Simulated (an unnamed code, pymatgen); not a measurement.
# Indexing a powder pattern

The list is the powder pattern of one crystalline phase, taken with Cu Kα (mean) X-rays, λ = 1.54184 Å. Its formula is Ca3RuS4.

Simulated with pymatgen: kinematic powder X-ray diffraction, neutral independent atoms without anomalous dispersion, Lorentz-polarisation factor of an unpolarised beam without monochromator; no thermal factor. Listed are the 25 strongest lines between 5° and 60°.

```
2θ (°)      I
11.624   33.7
16.008    8.3
19.828   15.5
22.828    3.7
23.369    4.8
28.007   11.2
28.455   12.9
30.414    4.6
32.340   55.6
32.898  100.0
34.474    4.9
36.787    3.2
40.283    2.3
42.515    5.9
45.707    5.4
46.632   18.3
46.801   68.6
47.788   13.7
51.142    2.5
54.409    5.6
55.321    2.1
55.537    4.1
56.305    5.6
57.888   18.4
58.884   14.1
```

**Task.** Index the lines, give the cell and say what the absences tell of the space group.

A cell with orthorhombic axes accounts for every line: 1/d² = h²/a² + k²/b² + l²/c². Least squares over the listed lines gives 1/a² = 0.065899, 1/b² = 0.032623 and 1/c² = 0.017253 Å⁻².

```
2θ (°)  1/d² obs  hkl  1/d² calc
11.624   0.01725  001    0.01725
16.008   0.03262  010    0.03262
19.828   0.04988  011    0.04988
22.828   0.06590  100    0.06590
23.369   0.06901  002    0.06901
28.007   0.09852  110    0.09852
28.455   0.10164  012    0.10164
30.414   0.11577  111    0.11577
32.340   0.13050  020    0.13049
32.898   0.13491  102    0.13491
34.474   0.14775  021    0.14775
36.787   0.16753  112    0.16753
40.283   0.19951  022    0.19950
42.515   0.22118  103    0.22118
45.707   0.25380  113    0.25380
46.632   0.26360  200    0.26359
46.801   0.26540  122    0.26540
47.788   0.27605  004    0.27605
51.142   0.31348  211    0.31347
54.409   0.35167  123    0.35167
55.321   0.36262  032    0.36262
55.537   0.36523  212    0.36523
56.305   0.37457  114    0.37457
57.888   0.39409  220    0.39409
58.884   0.40654  024    0.40654
```

Cell: a = 3.8955 Å, b = 5.5365 Å, c = 7.6132 Å; volume 164.2 Å³. The axes may be named in another order, which changes the symbols below.

In the true structure no condition holds for general hkl: the lattice is primitive. The space group sets no further condition on zones or rows. Absences alone leave P222, P2mm, Pm2m, Pmm2 and Pmmm; intensities must choose among them.

In the model, 1 formula unit of Ca3RuS4 fills the cell, 20.5 Å³ a site, density 3.54 g/cm³.

Structure used (Ca3RuS4, Pmmm (no. 47)):

```
site  atom    x    y       z
  1e    Ru    0  1/2       0
  2s    Ca  1/2    0  0.7599
  1g    Ca    0  1/2     1/2
  2t     S  1/2  1/2  0.2073
  1a     S    0    0       0
  1c     S    0    0     1/2
```

A made-up structure: cell and coordinates come from a PBE relaxation of a made-up starting structure.

Run times and hardware (Ca3RuS4), all on 4 threads of Intel Xeon Platinum 8375C at 2.90GHz (Ice Lake), shared host:

| program | run | level | atoms | k-mesh | cutoff | wall time |
| --- | --- | --- | --- | --- | --- | --- |
| pymatgen | X-ray powder pattern | – | – | – | – | 1.1 s |
| unnamed code | cell relaxation | PBE | 8 | 7×5×4 | 420 eV | 22 s |

[Logs are printed without paths, hosts, clocks, repeated set-up lines and the standing remarks that a program may print on its own settings, such as how far it seeks lower states.]

[A formula made up here can match a known compound.]
